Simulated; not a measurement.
# Ge(100) slab, H on both faces (128 atoms): geometry optimisation

How does Ge(100) slab, H on both faces (128 atoms) relax, and what do bonds, charges and levels look like afterwards?

Program: an electronic-structure code. Level of theory: Kohn-Sham DFT, PBE, PAW (set soft_2), plane waves. Results are calculated unless marked as measured.

### Step 1. The starting structure

The cell holds 128 atoms: 64 Ge and 64 H. Its edges and angles: a = 16.003 Å, b = 16.003 Å, c = 18.010 Å, α = 90.0°, β = 90.0°, γ = 90.0°. It derives from Ge (diamond-structure). Diamond-structure Ge (a = 5.658 Å), (100) slab of 4 atomic planes, 4 x 4 surface cells, H on the broken bonds of both faces, 12 Å of vacuum; displaced by a Gaussian of 0.02 Å. Regions: slab, 64 atoms (64 Ge); hydrogen, 64 atoms (64 H). Vacuum lies along c.

Before any run, some limits are plain. Only the Γ point is sampled, in a cell whose shortest periodic width is 16 Å.

### Step 2. Single point at the start

A single point comes first, to see the forces before anything moves.

The input, input.yaml:

```yaml
crystal:
  lattice:
    - [16.00324, 0.0, 0.0]
    - [0.0, 16.00324, 0.0]
    - [0.0, 0.0, 18.01019]
  atoms:
    - { symbol: Ge, position: [0.12522, 0.12382, 0.38209] }
    - { symbol: Ge, position: [0.00048, 0.12746, 0.46122] }
    - { symbol: Ge, position: [0.00148, 0.24953, 0.541] }
    - { symbol: Ge, position: [0.12959, 0.99861, 0.61756] }
    - { symbol: Ge, position: [0.12529, 0.37449, 0.37989] }
    - { symbol: Ge, position: [0.00097, 0.37698, 0.46183] }
    - { symbol: Ge, position: [0.00285, 0.49898, 0.54022] }
    - { symbol: Ge, position: [0.12498, 0.24941, 0.61761] }
    - { symbol: Ge, position: [0.12683, 0.62878, 0.38097] }
    - { symbol: Ge, position: [0.00119, 0.62524, 0.46007] }
    - { symbol: Ge, position: [0.0022, 0.75118, 0.53983] }
    - { symbol: Ge, position: [0.12543, 0.50172, 0.61901] }
    - { symbol: Ge, position: [0.12894, 0.87447, 0.38168] }
    - { symbol: Ge, position: [0.00351, 0.87389, 0.46104] }
    - { symbol: Ge, position: [0.00377, 0.99967, 0.53923] }
    - { symbol: Ge, position: [0.12746, 0.74974, 0.61532] }
    - { symbol: Ge, position: [0.37485, 0.12477, 0.38125] }
    - { symbol: Ge, position: [0.25094, 0.12637, 0.46035] }
    - { symbol: Ge, position: [0.25133, 0.24767, 0.53833] }
    - { symbol: Ge, position: [0.3775, 0.99946, 0.61949] }
    - { symbol: Ge, position: [0.37701, 0.37659, 0.38324] }
    - { symbol: Ge, position: [0.25116, 0.37192, 0.4595] }
    - { symbol: Ge, position: [0.25275, 0.4996, 0.53925] }
    - { symbol: Ge, position: [0.37636, 0.25186, 0.61921] }
    - { symbol: Ge, position: [0.3766, 0.62517, 0.38234] }
    - { symbol: Ge, position: [0.25136, 0.62489, 0.46126] }
    - { symbol: Ge, position: [0.25349, 0.74772, 0.53852] }
    - { symbol: Ge, position: [0.37753, 0.49698, 0.61764] }
    - { symbol: Ge, position: [0.37778, 0.873, 0.38284] }
    - { symbol: Ge, position: [0.2534, 0.87692, 0.46222] }
    - { symbol: Ge, position: [0.25182, 0.9973, 0.5385] }
    - { symbol: Ge, position: [0.3754, 0.75014, 0.61754] }
    [... 90 atom lines left out ...]
    - { symbol: H, position: [0.87825, 0.57732, 0.66702] }
    - { symbol: H, position: [0.87732, 0.42247, 0.6671] }
    - { symbol: H, position: [0.87432, 0.79756, 0.33252] }
    - { symbol: H, position: [0.87865, 0.95184, 0.33332] }
    - { symbol: H, position: [0.87873, 0.67175, 0.66718] }
    - { symbol: H, position: [0.87566, 0.82915, 0.66488] }
kpoints:
  mp_grid: { grid: [1, 1, 1] }
hamiltonian:
  xc: pbe
scf:
  occupations: { method: fixed }
output:
  forces: true
  populations: intrinsic
  dos:
    method: { smearing: { sigma: 0.15 } }
    de: 0.1
    projected:
      site_lists:
        Ge: [Ge]
        H: [H]
        slab: [0, 1, 2, 3, 4, 5, 6, 7, 8, 9, 10, 11, 12, 13, 14, 15, 16, 17, 18, 19, 20, 21, 22, 23, 24, 25, 26, 27, 28, 29, 30, 31, 32, 33, 34, 35, 36, 37, 38, 39, 40, 41, 42, 43, 44, 45, 46, 47, 48, 49, 50, 51, 52, 53, 54, 55, 56, 57, 58, 59, 60, 61, 62, 63]
        hydrogen: [64, 65, 66, 67, 68, 69, 70, 71, 72, 73, 74, 75, 76, 77, 78, 79, 80, 81, 82, 83, 84, 85, 86, 87, 88, 89, 90, 91, 92, 93, 94, 95, 96, 97, 98, 99, 100, 101, 102, 103, 104, 105, 106, 107, 108, 109, 110, 111, 112, 113, 114, 115, 116, 117, 118, 119, 120, 121, 122, 123, 124, 125, 126, 127]
  eigenvalues: true
```

Command:

```
$ dft run input.yaml --threads 8 --pin off --max-ram 15872MiB --backend cpu --events-out ev --progress --plain --runs-dir out
```

Numbers of over 12 decimals in the logs are rounded to 6 here.

Output:

```text
Engine: dft, aarch64-unknown-linux-gnu
Pseudopotentials: kind: paw
Pseudopotential: Ge, paw, valence charge 14, recommended cutoff 420 eV (normal), Ge.paw
Pseudopotential: H, paw, valence charge 1, recommended cutoff 420 eV (normal), H.paw
[... 5 lines on functional and potentials left out ...]
Crystal: 128 atoms, lattice volume = 4612.476 Å³
Basis set: ecut = 420 eV, 90141 PW (Γ), exchange–correlation on 216×216×250 points (8 copies of the dense FFT grid, shifted against one another)
Bands: 608, of which v1, the nominal top of the filled ones, is band 480 counted from 1 (479 counted from 0)
Symmetry: 1 space group operations
Space group: P1 (ITA 1), of the structure as read, at distance tolerance 1.7e-4 Å
k-points: 1
[... 5 lines on functional and potentials left out ...]
Initial density: superposition of atomic densities (neutral atoms: chi_scale 0, normalization atom), corrected by the library's trained network
Initial wavefunctions: pseudopotential atomic-orbital guess
Functional: x = pbe(κ = 0.804, μ = 0.219515), c = pbe(β = 0.066725)
SCF iter   1: F=—  HF=-275870.613829 eV  |F-HF|=—  |Δ(HF+E_count)|=         —  Δρ=1.21e-3  dr2=2.66e-1  ethr=1.77e-3  ⟨swp⟩=5.0  Hψ=1892  notcnv=0  defer=121
preconditioner: auto → Resta (q_TF=auto, 2.100 Å⁻¹)  ε∞=1.6  [insulator: Δε(μ)=1.791 eV  Ē_g=21.947 eV  n_scr=708 (ndim 8)  ℏωp=16.9 eV  f_vac=0.576  ε∞_Penn≈1.6  vacuum switching on, ρ_ref=3.5e-2 e/Å³]
SCF iter   2: F=—  HF=-275870.596791 eV  |F-HF|=—  |Δ(HF+E_count)|=   1.70e-2  Δρ=9.22e-4  dr2=6.47e-2  ethr=2.77e-5  ⟨swp⟩=4.0  Hψ=1303  notcnv=0  defer=126
SCF iter   3: F=—  HF=-275870.596109 eV  |F-HF|=—  |Δ(HF+E_count)|=   6.82e-4  Δρ=4.42e-4  dr2=9.56e-3  ethr=6.74e-6  ⟨swp⟩=3.0  Hψ=616  notcnv=0  defer=126
SCF iter   4: F=—  HF=-275870.603200 eV  |F-HF|=—  |Δ(HF+E_count)|=   7.09e-3  Δρ=1.59e-4  dr2=7.00e-3  ethr=9.96e-7  ⟨swp⟩=3.0  Hψ=970  notcnv=0  defer=126
SCF iter   5: F=—  HF=-275870.602529 eV  |F-HF|=—  |Δ(HF+E_count)|=   6.71e-4  Δρ=5.89e-5  dr2=1.21e-4  ethr=7.29e-7  ⟨swp⟩=2.0  Hψ=598  notcnv=0  defer=126
SCF iter   6: F=—  HF=-275870.602549 eV  |F-HF|=—  |Δ(HF+E_count)|=   2.00e-5  Δρ=2.29e-5  dr2=6.46e-5  ethr=1.26e-8  ⟨swp⟩=2.0  Hψ=970  notcnv=0  defer=118
SCF iter   7: F=—  HF=-275870.602879 eV  |F-HF|=—  |Δ(HF+E_count)|=   3.30e-4  Δρ=1.01e-5  dr2=1.64e-5  ethr=6.73e-9  ⟨swp⟩=2.0  Hψ=707  notcnv=0  defer=118
SCF iter   8: F=—  HF=-275870.602878 eV  |F-HF|=—  |Δ(HF+E_count)|=   1.41e-6  Δρ=5.22e-6  dr2=1.96e-6  ethr=1.71e-9  ⟨swp⟩=3.0  Hψ=935  notcnv=0  defer=118
SCF iter   9: F=—  HF=-275870.602880 eV  |F-HF|=—  |Δ(HF+E_count)|=   2.05e-6  Δρ=1.99e-6  dr2=4.57e-7  ethr=2.04e-10  ⟨swp⟩=2.0  Hψ=650  notcnv=0  defer=118
SCF iter  10: F=-275870.602880 eV  HF=-275870.602880 eV  |F-HF|=2.58e-8  |Δ(HF+E_count)|=   3.26e-7  Δρ=7.42e-7  dr2=5.03e-8  ethr=1.04e-11  ⟨swp⟩=17.0  Hψ=3382  notcnv=0
SCF 1 converged in 10 iterations: F = -275870.602880 eV  dr2 = 5.03e-8
  greatest PAW one-centre occupation: 0.998 electrons in one spin orbital (limit 2), on the Ge atom at site 36 (counted from 0), in its partial waves of l = 2
SCF converged after 10 iterations
Free energy (F): -275870.602880 eV
Harris-Foulkes:  -275870.602880 eV  (|F-HF|=2.58e-8)
Internal energy: -275870.602880 eV  (E = F + TS)
E sigma→0 (E₀):  -275870.602880 eV
Fermi energy:    -0.594336 eV
--- Per-component energies (eV) ---
  E_band       = -17313.785548
  E_kinetic    = 8017.924268
  E_local      = -595212.340528  (includes V_loc(G=0)·N_el)
  E_nonlocal   = 26946.090357
  E_hartree    = 283986.764765
  E_xc         = -5403.872751
  E_vxc        = -4867.208799  (∫ρ·V_xc dr)
  E_paw        = -129360.932556  (= ΣΔE_a)
  E_vpaw       = -20171.717867  (= ΣTr[D̂ρ^β])
  E_aug_tail   = -0.059533  (compensation charges beyond the density's cutoff)
  E_ewald      = 135155.823097
  E_smearing   = -0.000000  (= −TS)
  E_closure    = -0.000000  (closes the sum)
  Σ components = -275870.602880   (vs F -275870.602880, Δ=0.00e0)
--- Forces (eV/Å), atoms counted from 1 ---
  atom   1  Ge     0.03578285     0.22169207     0.34489435
  atom   2  Ge     0.22945758    -0.51179694    -0.06403552
  atom   3  Ge    -0.19522632     0.44530272    -0.21173582
  atom   4  Ge    -0.38379777     0.08350364    -0.90107802
  atom   5  Ge     0.04379333     0.59348476     1.60329907
  atom   6  Ge     0.22525534    -0.57290866    -0.25312039
  atom   7  Ge    -0.00527699     0.53044159    -0.08816322
  atom   8  Ge     0.40971331    -0.31598727    -0.18181625
  atom   9  Ge    -0.07731054    -1.39002832     1.16399939
  atom  10  Ge     0.12413429     0.07769941     0.11380765
  atom  11  Ge    -0.28152641    -0.31646688     0.02564777
  atom  12  Ge     0.52781974    -0.74298953    -0.68739820
  atom  13  Ge    -0.06830867     0.21084083     0.49640736
  atom  14  Ge    -0.21949114     0.27410528    -0.44749235
[...]
atom 127  H     -0.03488064     0.41813915     0.03879988
  atom 128  H     -0.01217926     0.47484963     0.65157871
  max |Σ_I F_I| component: 9.65e-5 eV/Å
--- Band table (eV) ---
  k-point 0: bands = ["-24.6342", "-24.6046", "-24.6031", "-24.5847", [... 592 levels ...], "5.4019", "5.4194", "5.4302", "5.4810", "5.5762", "5.5948", "5.6073", "5.6248", "5.6384", "5.6504", "5.6611", "5.6684"]
--- intrinsic populations: 128 sites ---
  site symbol       q [e]
     0     Ge     13.8726
     1     Ge     14.0253
     2     Ge     14.0233
[...]
127      H      1.0525
  spilling = -0.000000 (of n_electrons = 960.000000)
```

Elapsed: 65 s, on 8 threads of Arm Neoverse V2, shared host; peak memory 6.3 GiB.

Reading the cycles: dr2 is the Hartree energy of the density residual (eV), the measure of convergence; HF is the Harris–Foulkes estimate of the energy, which meets the free energy F at convergence.

The run gave:

| Item | Value |
| --- | --- |
| free energy | -275870.6029 eV |
| free energy per atom | -2155.2391 eV/atom |
| SCF cycles | 10 |
| r.m.s. force component | 0.3908 eV/Å |
| longest force | 1.815 eV/Å |
| Fermi energy | -0.5943 eV |
| gap (highest filled to lowest empty level) | 1.763 eV |

The r.m.s. force component of 0.39 eV/Å sets the starting point.

Length of the force by element:

```tsv
element	coordination	atoms	mean length of the force (eV/Å)	spread	least	most
Ge	all	64	0.715	0.375	0.165	1.81
H	all	64	0.442	0.264	0.0944	1.25
```

### Step 3. Relaxation

The atoms are relaxed in the fixed cell, aiming at the force tolerance of the input.

input.yaml, the sections that differ from step 2:

```yaml
output:
  forces: true
relax:
  f_tol: 0.05
  max_steps: 118
# crystal, kpoints, hamiltonian, scf: as in step 2
```

Output:

```text
[...]
Crystal: 128 atoms, lattice volume = 4612.476 Å³
Basis set: ecut = 420 eV, 90141 PW (Γ), exchange–correlation on 216×216×250 points (8 copies of the dense FFT grid, shifted against one another)
Bands: 608, of which v1, the nominal top of the filled ones, is band 480 counted from 1 (479 counted from 0)
Symmetry: 1 space group operations
[...]
k-points: 1
[...]
SCF iter   1: F=—  HF=-275870.616101 eV  |F-HF|=—  |Δ(HF+E_count)|=         —  Δρ=1.21e-3  dr2=2.63e-1  ethr=1.77e-3  ⟨swp⟩=5.0  Hψ=1703  notcnv=0  defer=125
[...]
SCF iter   7: F=-275870.602866 eV  HF=-275870.602880 eV  |F-HF|=1.36e-5  |Δ(HF+E_count)|=   1.69e-5  Δρ=1.02e-5  dr2=1.82e-5  ethr=6.51e-9  ⟨swp⟩=4.0  Hψ=1261  notcnv=0
SCF 1 converged in 7 iterations: F = -275870.602866 eV  dr2 = 1.82e-5
[...]
relax step   1: F+E_penalty+E_count = -275870.60286615 eV  Δ(F+E_penalty+E_count) = +0.000e0 eV  max|allowed force component| = 1.603e0 eV/Å  Δτ_max = 0.0000 Å  (7 SCF iters, dr2 threshold 6.25e-5 eV, accepted)
[...]
relax step   2: F+E_penalty+E_count = -275871.72938132 eV  Δ(F+E_penalty+E_count) = -1.127e0 eV  max|allowed force component| = 4.538e-1 eV/Å  Δτ_max = 0.1921 Å  (7 SCF iters, dr2 threshold 1.00e-4 eV, accepted)
[...]
relax step   3: F+E_penalty+E_count = -275872.10284289 eV  Δ(F+E_penalty+E_count) = -3.735e-1 eV  max|allowed force component| = 3.744e-2 eV/Å  Δτ_max = 0.1011 Å  (7 SCF iters, dr2 threshold 1.29e-5 eV, accepted)
relax step   4: F+E_penalty+E_count = -275872.10284766 eV  Δ(F+E_penalty+E_count) = -4.773e-6 eV  max|allowed force component| = 3.751e-2 eV/Å  Δτ_max = 0.0000 Å  (5 SCF iters, accepted)
relax step   5: F+E_penalty+E_count = -275872.10654688 eV  Δ(F+E_penalty+E_count) = -3.699e-3 eV  max|allowed force component| = 2.462e-2 eV/Å  Δτ_max = 0.0104 Å  (7 SCF iters, accepted)
relax step   6: F+E_penalty+E_count = -275872.10947500 eV  Δ(F+E_penalty+E_count) = -2.928e-3 eV  max|allowed force component| = 2.537e-2 eV/Å  Δτ_max = 0.0169 Å  (7 SCF iters, accepted)
relax step   7: F+E_penalty+E_count = -275872.11779643 eV  Δ(F+E_penalty+E_count) = -8.321e-3 eV  max|allowed force component| = 4.841e-2 eV/Å  Δτ_max = 0.0551 Å  (8 SCF iters, accepted)
relax step   8: F+E_penalty+E_count = -275872.16714205 eV  Δ(F+E_penalty+E_count) = -4.935e-2 eV  max|allowed force component| = 2.101e-1 eV/Å  Δτ_max = 0.1953 Å  (10 SCF iters, accepted)
relax step   9: F+E_penalty+E_count = -275872.25821574 eV  Δ(F+E_penalty+E_count) = -9.107e-2 eV  max|allowed force component| = 4.384e-1 eV/Å  Δτ_max = 0.1908 Å  (6 SCF iters, dr2 threshold 4.41e-5 eV, accepted)
relax step  10: F+E_penalty+E_count = -275872.36789356 eV  Δ(F+E_penalty+E_count) = -1.097e-1 eV  max|allowed force component| = 6.392e-1 eV/Å  Δτ_max = 0.1582 Å  (6 SCF iters, dr2 threshold 1.00e-4 eV, accepted)
relax step  11: F+E_penalty+E_count = -275872.72954420 eV  Δ(F+E_penalty+E_count) = -3.617e-1 eV  max|allowed force component| = 6.623e-1 eV/Å  Δτ_max = 0.1986 Å  (7 SCF iters, dr2 threshold 1.00e-4 eV, accepted)
relax step  12: F+E_penalty+E_count = -275873.13763714 eV  Δ(F+E_penalty+E_count) = -4.081e-1 eV  max|allowed force component| = 4.734e-1 eV/Å  Δτ_max = 0.1953 Å  (7 SCF iters, dr2 threshold 1.00e-4 eV, accepted)
relax step  13: F+E_penalty+E_count = -275873.26549340 eV  Δ(F+E_penalty+E_count) = -1.279e-1 eV  max|allowed force component| = 5.122e-1 eV/Å  Δτ_max = 0.1929 Å  (7 SCF iters, dr2 threshold 1.00e-4 eV, accepted)
relax step  14: F+E_penalty+E_count = -275873.52506657 eV  Δ(F+E_penalty+E_count) = -2.596e-1 eV  max|allowed force component| = 7.352e-2 eV/Å  Δτ_max = 0.2000 Å  (6 SCF iters, dr2 threshold 1.00e-4 eV, accepted)
relax step  15: F+E_penalty+E_count = -275873.63107159 eV  Δ(F+E_penalty+E_count) = -1.060e-1 eV  max|allowed force component| = 3.224e-1 eV/Å  Δτ_max = 0.1951 Å  (10 SCF iters, accepted)
relax step  16: F+E_penalty+E_count = -275873.68526077 eV  Δ(F+E_penalty+E_count) = -5.419e-2 eV  max|allowed force component| = 4.712e-1 eV/Å  Δτ_max = 0.1951 Å  (8 SCF iters, dr2 threshold 6.50e-6 eV, accepted)
relax step  17: F+E_penalty+E_count = -275873.77795113 eV  Δ(F+E_penalty+E_count) = -9.269e-2 eV  max|allowed force component| = 4.259e-1 eV/Å  Δτ_max = 0.1126 Å  (6 SCF iters, dr2 threshold 1.00e-4 eV, accepted)
relax step  18: F+E_penalty+E_count = -275873.93567903 eV  Δ(F+E_penalty+E_count) = -1.577e-1 eV  max|allowed force component| = 4.195e-1 eV/Å  Δτ_max = 0.1950 Å  (6 SCF iters, dr2 threshold 1.00e-4 eV, accepted)
relax step  19: F+E_penalty+E_count = -275874.01162461 eV  Δ(F+E_penalty+E_count) = -7.595e-2 eV  max|allowed force component| = 4.533e-1 eV/Å  Δτ_max = 0.1915 Å  (6 SCF iters, dr2 threshold 1.00e-4 eV, accepted)
relax step  20: F+E_penalty+E_count = -275874.10504001 eV  Δ(F+E_penalty+E_count) = -9.342e-2 eV  max|allowed force component| = 5.031e-1 eV/Å  Δτ_max = 0.1769 Å  (6 SCF iters, dr2 threshold 1.00e-4 eV, accepted)
relax step  21: F+E_penalty+E_count = -275874.18943435 eV  Δ(F+E_penalty+E_count) = -8.439e-2 eV  max|allowed force component| = 2.873e-1 eV/Å  Δτ_max = 0.0917 Å  (6 SCF iters, dr2 threshold 1.00e-4 eV, accepted)
relax step  22: F+E_penalty+E_count = -275874.29578761 eV  Δ(F+E_penalty+E_count) = -1.064e-1 eV  max|allowed force component| = 2.434e-2 eV/Å  Δτ_max = 0.2000 Å  (7 SCF iters, dr2 threshold 2.69e-5 eV, accepted)
[...]
relax step  23: F+E_penalty+E_count = -275874.29579589 eV  Δ(F+E_penalty+E_count) = -8.278e-6 eV  max|allowed force component| = 2.435e-2 eV/Å  Δτ_max = 0.0000 Å  (5 SCF iters, accepted)
SCF converged after 5 iterations
Free energy (F): -275874.295796 eV
[...]
Internal energy: -275874.295796 eV  (E = F + TS)
E sigma→0 (E₀):  -275874.295796 eV
Fermi energy:    -0.760114 eV
[...]
--- Forces (eV/Å), atoms counted from 1 ---
  atom   1  Ge     0.00154763    -0.00610423    -0.00614562
  atom   2  Ge    -0.00384589    -0.00216393     0.00059197
  atom   3  Ge     0.00771474    -0.00731861    -0.00594873
  atom   4  Ge     0.00001464    -0.00297097     0.00455152
  atom   5  Ge     0.00215363     0.00665645     0.00007788
  atom   6  Ge     0.00159319    -0.00988856     0.00549270
  atom   7  Ge    -0.00777198     0.00666273     0.00836439
  atom   8  Ge    -0.00237257    -0.00587359     0.00593471
  atom   9  Ge    -0.00606019     0.00036100    -0.00547582
  atom  10  Ge     0.00771003     0.00045185    -0.00785779
  atom  11  Ge    -0.00545099     0.02246449     0.00064415
  atom  12  Ge     0.00532301     0.00398347     0.00199759
  atom  13  Ge    -0.01300192     0.01158146    -0.02057011
  atom  14  Ge    -0.00085643     0.00317280     0.00156162
[...]
atom 127  H     -0.00596466     0.01451319    -0.00351879
  atom 128  H      0.00261394    -0.01168559    -0.01956483
  max |Σ_I F_I| component: 3.25e-5 eV/Å
--- Relaxed structure (23 steps of the walk, 23 accepted, 0 SCFs on fresh bases) ---
  F+E_penalty+E_count = -275874.29579589 eV   max|allowed force component| = 2.435e-2 eV/Å
  atoms:
    - { symbol: Ge, position: [0.121320, 0.112799, 0.382314] }
    - { symbol: Ge, position: [-0.000978996, 0.144561, 0.459393] }
    - { symbol: Ge, position: [0.0017347, 0.274717, 0.532424] }
    - { symbol: Ge, position: [0.121888, 0.989536, 0.623480] }
[...]
- { symbol: H, position: [0.866103, 0.854287, 0.649154] }
```

Elapsed: 9.8 min, on 8 threads; peak memory 5.8 GiB.

Relaxation path (22 of 23):

```tsv
step	energy less that of the first step (eV)	largest force component (eV/Å)
1	0.0000	1.6032
2	-1.1265	0.4538
3	-1.5000	0.0374
4	-1.5000	0.0375
5	-1.5037	0.0246
6	-1.5066	0.0254
7	-1.5149	0.0484
8	-1.5643	0.2101
9	-1.6554	0.4384
10	-1.7650	0.6392
11	-2.1267	0.6623
13	-2.6626	0.5122
14	-2.9222	0.0735
15	-3.0282	0.3224
16	-3.0824	0.4712
17	-3.1751	0.4259
18	-3.3328	0.4195
19	-3.4088	0.4533
20	-3.5022	0.5031
21	-3.5866	0.2873
22	-3.6929	0.0243
23	-3.6929	0.0243
```

The atoms that moved most (Å):

```tsv
atom	dx	dy	dz	length
H125	0.358	-0.527	0.934	1.130
H110	-0.081	0.372	1.025	1.093
H93	-0.155	0.168	0.988	1.014
H123	-0.243	0.522	-0.833	1.012
H108	0.044	0.304	-0.919	0.969
H124	0.260	0.857	0.271	0.936
H126	-0.140	-0.886	-0.264	0.935
H103	-0.166	0.374	-0.805	0.903
```

The relaxation changed the energy by -28.9 meV/atom, and atoms moved by 0.58 Å r.m.s., 1.1 Å at most.

### Step 4. Structure statistics after relaxation

Bonds before and after, by the cutoffs listed below:

```tsv
pair	bonds before	bonds after	mean before (Å)	mean after (Å)	spread before (Å)	spread after (Å)
Ge-Ge	96	96	2.451	2.459	0.029	0.009
Ge-H	64	64	1.526	1.545	0.029	0.002
```

Normalised to the volume that the atoms fill. Pair distribution functions g(r), in bins of 0.2 Å:

```tsv
r (Å)	total	Ge-Ge	Ge-H	H-H
1.50	3.13	0.00	6.25	0.00
1.70	0.00	0.00	0.00	0.00
1.90	0.18	0.00	0.00	0.71
2.10	0.49	0.00	0.00	1.94
2.30	0.20	0.00	0.08	0.64
2.50	2.65	7.20	0.51	2.38
2.70	0.11	0.00	0.23	0.00
2.90	0.11	0.00	0.21	0.00
3.10	0.59	0.00	1.19	0.00
3.30	0.89	0.00	1.61	0.33
3.50	0.80	0.00	1.47	0.26
3.70	0.77	1.15	0.84	0.26
3.90	1.06	2.13	0.50	1.09
4.10	1.61	3.54	0.52	1.88
4.30	1.04	1.81	0.88	0.57
4.50	0.73	0.87	0.68	0.67
4.70	0.74	0.89	0.73	0.62
4.90	0.76	0.78	0.63	1.01
5.10	0.85	0.91	1.03	0.43
5.30	0.66	0.29	1.10	0.15
5.50	0.70	0.51	0.90	0.49
5.70	0.55	0.38	0.59	0.63
5.90	0.50	0.47	0.42	0.67
6.10	0.78	1.41	0.67	0.36
6.30	0.57	0.71	0.57	0.41
6.50	0.69	0.46	0.80	0.71
6.70	0.61	0.40	0.77	0.50
6.90	0.81	0.95	0.87	0.56
```

Bonds by pair of elements; cutoffs follow the first minimum of g(r), held within bounds set by covalent radii, and pairs that aren't listed don't count as bonded:

```tsv
pair A-B	cutoff (Å)	bonds	mean length (Å)	spread (Å)	shortest (Å)	B about A	A about B
Ge-Ge	2.88	96	2.46	0.009	2.44	3	3
Ge-H	1.89	64	1.54	0.002	1.54	1	1
```

How many atoms have how many bonded neighbours:

```tsv
element	mean	1	4
Ge	4	0	64
H	1	64	0
```

Bond angles (no mean is given where the spread exceeds 20°):

```tsv
angle	count	mean (°)	spread (°)
Ge-Ge-Ge	224	109	6.9
Ge-Ge-H	128	110	5.7
H-Ge-H	32	106	0.1
```

With the cutoffs above, all Ge atoms have 4 and all H atoms have 1 bonded neighbour. The Ge-Ge-Ge angle averages 109° with a spread of 7°.

(Part 1 of 2 ends here.)

[Logs are printed without paths, hosts, clocks, repeated set-up lines and the standing remarks that a program may print on its own settings, such as how far it seeks lower states.]

[Hosts, paths, dates, database ids (printed as entryN), source tags and the programs' standing remarks are cut or masked in the printed files.]
